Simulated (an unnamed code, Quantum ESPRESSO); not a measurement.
# STM maps of puckered SnSe, 1 layer, part 4 of 4

Wanted: constant-height and constant-current maps of puckered SnSe, 1 layer.

Quantum ESPRESSO 7.5; plane-wave DFT, PBE, GBRV ultrasoft pseudopotentials; geometry and cross-check by the unnamed code with PAW datasets.

So far. Step 2 (Relaxation with the unnamed code): The relaxation lowers the energy by 43 meV an atom. Step 4 (Electrostatic potential): The vacuum is flat to 0.1 meV/Å, so its level is well defined. Inside the slab the curve depends on the local part of the pseudopotentials; only the vacuum level has a meaning of its own.

## Step 10: Cross-check with the unnamed code

A second code with its own PAW datasets, on the same atoms.

Level of this step: plane-wave DFT, PBE, unnamed-code PAW (unnamed code).

The input, input.yaml:

```yaml
crystal:
  lattice:
    - [4.4, 0.0, 0.0]
    - [0.0, 4.29, 0.0]
    - [0.0, 0.0, 18.7936]
  atoms:
    - { symbol: Sn, position: [0.0266483868, 0.0, 0.4265374401] }
    - { symbol: Se, position: [0.4733516132, 0.5, 0.4292317887] }
    - { symbol: Se, position: [0.9733516132, 0.0, 0.5707682113] }
    - { symbol: Sn, position: [0.5266483868, 0.5, 0.5734625599] }
kpoints:
  mp_grid: { grid: [16, 16, 1] }
hamiltonian:
  xc: pbe
scf:
  occupations: { method: fermi_dirac, width: 0.05 }
  convergence: { dr2_threshold: 1.0e-08 }
output:
  band_densities:
    - { e_range: [-1.0, 0.0] }
    - { e_range: [0.0, 1.0] }
    - { e_range: [-0.3, 0.0] }
    - { e_range: [0.0, 2.2] }
  write_potential: true
  write_density: true
  volumetric_format: npy
```

The run is started by

```console
> dft run input.yaml --threads 4 --pin off --max-ram 8192MiB --backend cpu --events-out ev --progress --plain --runs-dir out
```

Numbers of over 12 decimals in the logs are rounded to 6 here.

Log:

```text
[...]
Crystal: 4 atoms, lattice volume = 354.748 Å³
Basis set: ecut = 420 eV, 6927 PW (Γ)
Bands: 36, of which v1, the nominal top of the filled ones, is band 30 counted from 1 (29 counted from 0)
Symmetry: 4 space group operations
[...]
k-points: 81 of 256 (time reversal used)
[...]
SCF iter   1: F=—  HF=-22988.158767 eV  |F-HF|=—  |Δ(HF+E_count)|=         —  Δρ=8.89e-4  dr2=8.59e-3  ethr=1.77e-3  ⟨swp⟩=8.7  Hψ=13198  notcnv=0
[...]
SCF iter   8: F=-22988.156884 eV  HF=-22988.156884 eV  |F-HF|=4.07e-10  |Δ(HF+E_count)|=   2.29e-8  Δρ=6.78e-7  dr2=3.23e-9  ethr=1.67e-11  ⟨swp⟩=7.6  Hψ=9914  notcnv=0
SCF 1 converged in 8 iterations: F = -22988.156884 eV  dr2 = 3.23e-9
[...]
NSCF: frozen V_eff on 52 k-points
WARN: The output density's exchange-correlation potential varies sharply where the density is thin. Do not read a vacuum level from v_tot or v_xc, or from such a field of the output density. On a cell that repeats whose density bears no net charge and no dipole along the vacuum's axis use v_es (v_loc + v_h of the components); under efield.dipole_correction with no amplitude use v_es + v_field, which holds any externa [...]
SCF converged after 8 iterations
Free energy (F): -22988.156884 eV
[...]
Internal energy: -22988.156882 eV  (E = F + TS)
E sigma→0 (E₀):  -22988.156883 eV
Entropy (-TS):   -0.000001 eV (-0.000 meV/atom)
Fermi energy:    0.122019 eV
[...]
--- Band table (eV; the first three rows and the last of 81) ---
  k-point 0: bands = [... 26 lower, -3.3831, -2.1943, -2.1901, -0.9543, 1.1575, 2.9381, 3.4037, 3.5542, ... 2 higher]
  k-point 1: bands = [... 26 lower, -3.3222, -2.2119, -2.0718, -0.9668, 1.1691, 3.0074, 3.3754, 3.4267, ... 2 higher]
  k-point 2: bands = [... 26 lower, -3.1819, -2.1704, -1.8434, -1.0082, 1.2084, 2.9350, 3.1602, 3.1837, ... 2 higher]
  k-point 80: bands = [... 26 lower, -3.6566, -3.6566, -2.1036, -2.1036, 2.9066, 2.9066, 4.4268, 4.4268, ... 2 higher]
--- Band densities, each state counted as filled ---
  window                                       electrons  max residual (eV)  cut levels
  e_range: [-1, 0]                              0.656250             9.2e-6           0
  e_range: [0, 1]                               0.531250             3.6e-4           0
  e_range: [-0.3, 0]                            0.000000                  -           0
  e_range: [0, 2.2]                             4.289062             3.8e-4           0
```

It took 34 s on 4 threads of Arm Neoverse V2, shared host; peak memory 1.4 GiB.

Numbers from this step:

* free energy: -22988.1569 eV
* Fermi energy: 0.1220 eV
* gap by band count: 1.019 eV
* corrugation, -1 to 0 eV, current set at 3.5 Å: 1.060 Å
* decay constant κ of the states from -1 to 0 eV (the density falls as exp(−2κz)): 1.265 Å⁻¹
* apparent barrier height (κ/0.512)², -1 to 0 eV: 6.096 eV
* corrugation, 0 to 1 eV, current set at 3.5 Å: 0.4283 Å
* decay constant κ of the states from 0 to 1 eV (the density falls as exp(−2κz)): 1.060 Å⁻¹
* apparent barrier height (κ/0.512)², 0 to 1 eV: 4.280 eV
* corrugation, 0 to 2.2 eV, current set at 2.5 Å: 0.6640 Å
* corrugation, 0 to 2.2 eV, current set at 3.5 Å: 0.3633 Å
* decay constant κ of the states from 0 to 2.2 eV (the density falls as exp(−2κz)): 0.8569 Å⁻¹
* apparent barrier height (κ/0.512)², 0 to 2.2 eV: 2.797 eV

Tip height over the top atom over a1 and a2. Window -1 to 0 eV about the Fermi level; constant current, set by the mean density at 3.5 Å.

Values in Å, 12 rows by 16 columns, each cell a mean:
```
3.01 2.97 2.91 2.89 2.94 3.06 3.18 3.26 3.30 3.29 3.25 3.19 3.13 3.09 3.07 3.05
2.98 2.94 2.94 3.01 3.15 3.28 3.38 3.45 3.47 3.46 3.42 3.35 3.25 3.16 3.08 3.03
2.94 2.94 3.04 3.21 3.37 3.50 3.59 3.64 3.66 3.65 3.60 3.52 3.42 3.29 3.14 3.02
2.95 3.00 3.18 3.37 3.52 3.64 3.72 3.77 3.79 3.77 3.73 3.65 3.55 3.41 3.24 3.06
3.01 3.10 3.29 3.48 3.63 3.74 3.81 3.86 3.87 3.86 3.81 3.74 3.64 3.50 3.32 3.13
3.05 3.15 3.34 3.52 3.67 3.77 3.85 3.89 3.91 3.89 3.85 3.78 3.67 3.54 3.36 3.17
3.04 3.13 3.33 3.51 3.66 3.76 3.84 3.88 3.90 3.88 3.84 3.77 3.66 3.53 3.35 3.16
2.98 3.06 3.26 3.44 3.59 3.71 3.78 3.83 3.84 3.83 3.79 3.71 3.61 3.47 3.29 3.10
2.94 2.97 3.12 3.31 3.47 3.59 3.67 3.72 3.74 3.72 3.68 3.60 3.50 3.36 3.20 3.04
2.95 2.93 2.99 3.13 3.29 3.42 3.51 3.57 3.59 3.58 3.54 3.46 3.36 3.23 3.11 3.02
3.00 2.95 2.92 2.95 3.05 3.19 3.30 3.37 3.40 3.39 3.35 3.28 3.20 3.12 3.07 3.04
3.02 2.97 2.91 2.87 2.90 3.01 3.13 3.21 3.25 3.25 3.21 3.16 3.11 3.08 3.07 3.05
```
Columns: a1 from 0 to 0.967; rows upwards: a2 from 0 to 0.967.

Tip height over the top atom over a1 and a2. Window 0 to 1 eV about the Fermi level; constant current, set by the mean density at 3.5 Å.

Values in Å, 12 rows by 16 columns, each cell a mean:
```
3.48 3.52 3.56 3.59 3.62 3.63 3.64 3.63 3.61 3.58 3.55 3.51 3.48 3.45 3.44 3.45
3.49 3.52 3.56 3.59 3.61 3.61 3.61 3.60 3.58 3.55 3.52 3.49 3.47 3.45 3.45 3.46
3.50 3.53 3.55 3.57 3.58 3.58 3.56 3.54 3.52 3.50 3.47 3.46 3.45 3.45 3.46 3.48
3.51 3.53 3.55 3.55 3.54 3.53 3.50 3.47 3.43 3.41 3.41 3.41 3.43 3.45 3.47 3.49
3.52 3.53 3.54 3.53 3.51 3.47 3.42 3.36 3.32 3.30 3.32 3.36 3.40 3.44 3.47 3.50
3.52 3.54 3.53 3.52 3.49 3.44 3.37 3.30 3.24 3.23 3.27 3.33 3.39 3.44 3.47 3.50
3.52 3.53 3.54 3.52 3.49 3.45 3.39 3.32 3.26 3.25 3.29 3.34 3.39 3.44 3.47 3.50
3.52 3.53 3.54 3.54 3.52 3.49 3.45 3.40 3.36 3.35 3.35 3.38 3.41 3.44 3.47 3.50
3.51 3.53 3.55 3.56 3.56 3.55 3.53 3.50 3.47 3.45 3.44 3.43 3.44 3.45 3.47 3.49
3.50 3.53 3.55 3.58 3.59 3.59 3.59 3.57 3.55 3.52 3.50 3.47 3.46 3.45 3.46 3.47
3.48 3.52 3.56 3.59 3.61 3.63 3.63 3.62 3.60 3.57 3.54 3.50 3.47 3.45 3.44 3.46
3.48 3.52 3.56 3.60 3.62 3.64 3.64 3.63 3.62 3.59 3.55 3.51 3.48 3.45 3.44 3.45
```
Columns: a1 from 0 to 0.967; rows upwards: a2 from 0 to 0.967.

## Step 11: SCF with pw.x, with K_POINTS = [5, 5, 1] and degauss = 0.002

A sensitivity test on the input.

Level of this step: plane-wave DFT, PBE, GBRV ultrasoft pseudopotentials (Quantum ESPRESSO 7.5).

The input, scf.w0.in:

```
&control
  prefix = 'scf.w0'
  outdir = './out'
  pseudo_dir = './pseudo'
  calculation = 'scf'
  tprnfor = .true.
/
&system
  ibrav = 0
  nat = 4
  ntyp = 2
  ecutwfc = 40
  ecutrho = 200
  occupations = 'smearing'
  smearing = 'gaussian'
  degauss = 0.002
/
&electrons
  conv_thr = 1e-07
  mixing_beta = 0.4
  electron_maxstep = 120
  mixing_mode = 'local-TF'
/
ATOMIC_SPECIES
  Sn  118.7100  sn_pbe_v1.4.uspp.F.UPF
  Se  78.9710  se_pbe_v1.uspp.F.UPF
CELL_PARAMETERS angstrom
  4.40000000000000 0.00000000000000 0.00000000000000
  0.00000000000000 4.29000000000000 0.00000000000000
  0.00000000000000 0.00000000000000 18.79360000000000
ATOMIC_POSITIONS crystal
  Sn  0.026648386823 0.000000000000 0.426537440051
  Se  0.473351613177 0.500000000000 0.429231788655
  Se  0.973351613177 0.000000000000 0.570768211345
  Sn  0.526648386823 0.500000000000 0.573462559949
K_POINTS automatic
  5 5 1 0 0 0
```

The run is started by

```console
> OMP_NUM_THREADS=1 mpirun -n 4 pw.x -nk 2 -in scf.w0.in > scf.w0.out
```

Log:

```text
[banner, memory and clock lines left out]
Program PWSCF v.7.5 starts
[citation notice left out]

[...]
Message from routine setup:
[...]
bravais-lattice index     =            0
     lattice parameter (alat)  =       8.3148  a.u.
     unit-cell volume          =    2393.9581 (a.u.)^3
     number of atoms/cell      =            4
     number of atomic types    =            2
     number of electrons       =        40.00
     number of Kohn-Sham states=           24
     kinetic-energy cutoff     =      40.0000  Ry
     charge density cutoff     =     200.0000  Ry
     scf convergence threshold =      1.0E-07
     mixing beta               =       0.4000
     number of iterations used =            8  local-TF  mixing
     Exchange-correlation= SLA  PW   PBE  PBE
                           (   1   4   3   4   0   0   0)

[...]
PseudoPot. # 1 for Sn read from file:
     ./pseudo/sn_pbe_v1.4.uspp.F.UPF
     Pseudo is Ultrasoft + core correction, Zval = 14.0
     Generated by new atomic code, or converted to UPF format
     Using radial grid of  891 points,  6 beta functions with:
                l(1) =   0
                l(2) =   0
                l(3) =   1
                l(4) =   1
                l(5) =   2
                l(6) =   2
     Q(r) pseudized with  8 coefficients,  rinner =    1.350   1.350   1.350
                                                       1.350   1.350

     PseudoPot. # 2 for Se read from file:
     ./pseudo/se_pbe_v1.uspp.F.UPF
     Pseudo is Ultrasoft + core correction, Zval =  6.0
     Generated by new atomic code, or converted to UPF format
     Using radial grid of  877 points,  6 beta functions with:
                l(1) =   0
                l(2) =   0
                l(3) =   1
                l(4) =   1
                l(5) =   2
                l(6) =   2
     Q(r) pseudized with  8 coefficients,  rinner =    1.300   1.300   1.300
                                                       1.300   1.300

     atomic species   valence    mass     pseudopotential
     Sn               14.00   118.71000     Sn( 1.00)
     Se                6.00    78.97100     Se( 1.00)

      4 Sym. Ops. (no inversion) found ( 2 have fractional translation)

[...]
number of k points=     9  Gaussian smearing, width (Ry)=  0.0020
[...]
Dense  grid:   114255 G-vectors     FFT dimensions: (  40,  40, 160)

     Smooth grid:    81903 G-vectors     FFT dimensions: (  36,  36, 144)

     Initial potential from superposition of free atoms

     starting charge      37.9998, renormalised to      40.0000

     negative rho (up, down):  4.052E-04 0.000E+00
     Starting wfcs are   26 randomized atomic wfcs

     Self-consistent Calculation

     iteration #  1     ecut=    40.00 Ry     beta= 0.40
     Davidson diagonalization with overlap
     ethr =  1.00E-02,  avg # of iterations =  3.3

     negative rho (up, down):  6.810E-03 0.000E+00

     total energy              =    -406.08926462 Ry
     estimated scf accuracy    <       1.23911124 Ry

     iteration #  2     ecut=    40.00 Ry     beta= 0.40
[...]
negative rho (up, down):  5.655E-02 0.000E+00

[...]
total energy              =    -405.56589695 Ry
     estimated scf accuracy    <       0.76962911 Ry

     iteration #  3     ecut=    40.00 Ry     beta= 0.40
[...]
negative rho (up, down):  4.113E-02 0.000E+00

[...]
total energy              =    -405.79589684 Ry
     estimated scf accuracy    <       0.06545800 Ry

     iteration #  4     ecut=    40.00 Ry     beta= 0.40
[...]
negative rho (up, down):  4.866E-02 0.000E+00

[...]
total energy              =    -405.79969617 Ry
     estimated scf accuracy    <       0.03796498 Ry

     iteration #  5     ecut=    40.00 Ry     beta= 0.40
[...]
negative rho (up, down):  4.859E-02 0.000E+00

[...]
total energy              =    -405.79894379 Ry
     estimated scf accuracy    <       0.01050342 Ry

     iteration #  6     ecut=    40.00 Ry     beta= 0.40
[...]
negative rho (up, down):  3.303E-02 0.000E+00

[...]
total energy              =    -405.80011168 Ry
     estimated scf accuracy    <       0.00489118 Ry

[...]
iteration # 11     ecut=    40.00 Ry     beta= 0.40
[...]
negative rho (up, down):  7.651E-04 0.000E+00

[...]
total energy              =    -405.79636265 Ry
     estimated scf accuracy    <       0.00001327 Ry

     iteration # 12     ecut=    40.00 Ry     beta= 0.40
[...]
negative rho (up, down):  5.200E-04 0.000E+00

[...]
total energy              =    -405.79636584 Ry
     estimated scf accuracy    <       0.00000287 Ry

     iteration # 13     ecut=    40.00 Ry     beta= 0.40
[...]
negative rho (up, down):  4.382E-04 0.000E+00

[...]
total energy              =    -405.79636609 Ry
     estimated scf accuracy    <       0.00000223 Ry

     iteration # 14     ecut=    40.00 Ry     beta= 0.40
[...]
negative rho (up, down):  4.192E-04 0.000E+00

[...]
End of self-consistent calculation

          k = 0.0000 0.0000 0.0000 ( 10263 PWs)   bands (ev):

   -21.9661 -21.9589 -21.9584 -21.9521 -21.9517 -21.9272 -21.9236 -21.9212
   -21.9114 -21.9082 -14.0039 -12.9731  -6.9764  -5.9439  -4.1312  -3.7584
    -3.7053  -2.5119  -2.5078  -1.2707   0.8322   2.6146   3.0563   3.2182

          k = 0.0000 0.2051 0.0000 ( 10224 PWs)   bands (ev):

   -21.9621 -21.9608 -21.9561 -21.9559 -21.9474 -21.9282 -21.9235 -21.9191
   -21.9137 -21.9085 -13.8327 -12.9523  -7.4362  -6.5524  -4.0280  -3.5382
    -3.2747  -2.3962  -1.7936  -1.4200   0.9818   1.8905   2.3461   2.8407

[...]
the Fermi energy is     0.1120 ev

!    total energy              =    -405.79636642 Ry
     estimated scf accuracy    <       0.00000007 Ry
     smearing contrib. (-TS)   =      -0.00000000 Ry
     internal energy E=F+TS    =    -405.79636642 Ry

     The total energy is F=E-TS. E is the sum of the following terms:
     one-electron contribution =   -1080.99125306 Ry
     hartree contribution      =     552.69539006 Ry
     xc contribution           =    -145.26436899 Ry
     ewald contribution        =     267.76386556 Ry

     convergence has been achieved in  14 iterations

     negative rho (up, down):  4.192E-04 0.000E+00

     Forces acting on atoms (cartesian axes, Ry/au):

     atom    1 type  1   force =     0.00087694    0.00000000   -0.00083559
     atom    2 type  2   force =    -0.00087694    0.00000000   -0.00147719
     atom    3 type  2   force =    -0.00087694    0.00000000    0.00147719
     atom    4 type  1   force =     0.00087694    0.00000000    0.00083559

     Total force =     0.002973     Total SCF correction =     0.000255

[...]
```

The changed values were drawn from a wide range, not chosen for quality; the comparison shows what they did here together.

Beside the run it was changed from:

```
        quantity   this run  unchanged run  difference
free energy (eV)  -5521.141      -5521.146      0.0048
  SCF iterations         14             14
```

The free energy moves by +1.2 meV an atom.

## Step 12: Outcome

```yaml
corrugation_minus_1_to_0_ev_current_set_at_3p5_a: 1.09 Å
corrugation_0_to_1_ev_current_set_at_3p5_a: 0.42 Å
corrugation_0_to_2p2_ev_current_set_at_2p5_a: 0.66 Å
corrugation_0_to_2p2_ev_current_set_at_3p5_a: 0.36 Å
```

**Reading.** The largest range of heights, 1.09 Å, belongs to the window -1 to 0 eV. For filled states (-1 to 0 eV) the brightest point lies 0.1 Å, in the plane, from a top Sn atom, and the map's contrast (largest over least) is 29. For empty states (0 to 1 eV) the brightest point lies 2.0 Å, in the plane, from a top Se atom, and the map's contrast (largest over least) is 2.9. A free electron at the Fermi level would decay with κ = 0.512 √3.86 = 1.01 1/Å; the first window decays with 1.26 1/Å, as deeper states and momentum along the surface both add to κ. Corrugations from the two codes differ by at most 0.03 Å. The images are Tersoff-Hamann maps for an s-wave tip at heights below those of a real microscope, with no tip-induced band bending. The Fermi level lies inside the gap, where the smearing puts it; windows count from there.

[Logs are printed without paths, hosts, clocks, repeated set-up lines and the standing remarks that a program may print on its own settings, such as how far it seeks lower states.]

[Hosts, paths, dates, database ids (printed as entryN), source tags and the programs' standing remarks are cut or masked in the printed files.]

[Maps of the electrostatic potential energy from the unnamed code leave out the sawtooth potential of an applied field or a dipole correction, so their vacuum need not be flat; planar profiles and work functions include it.]
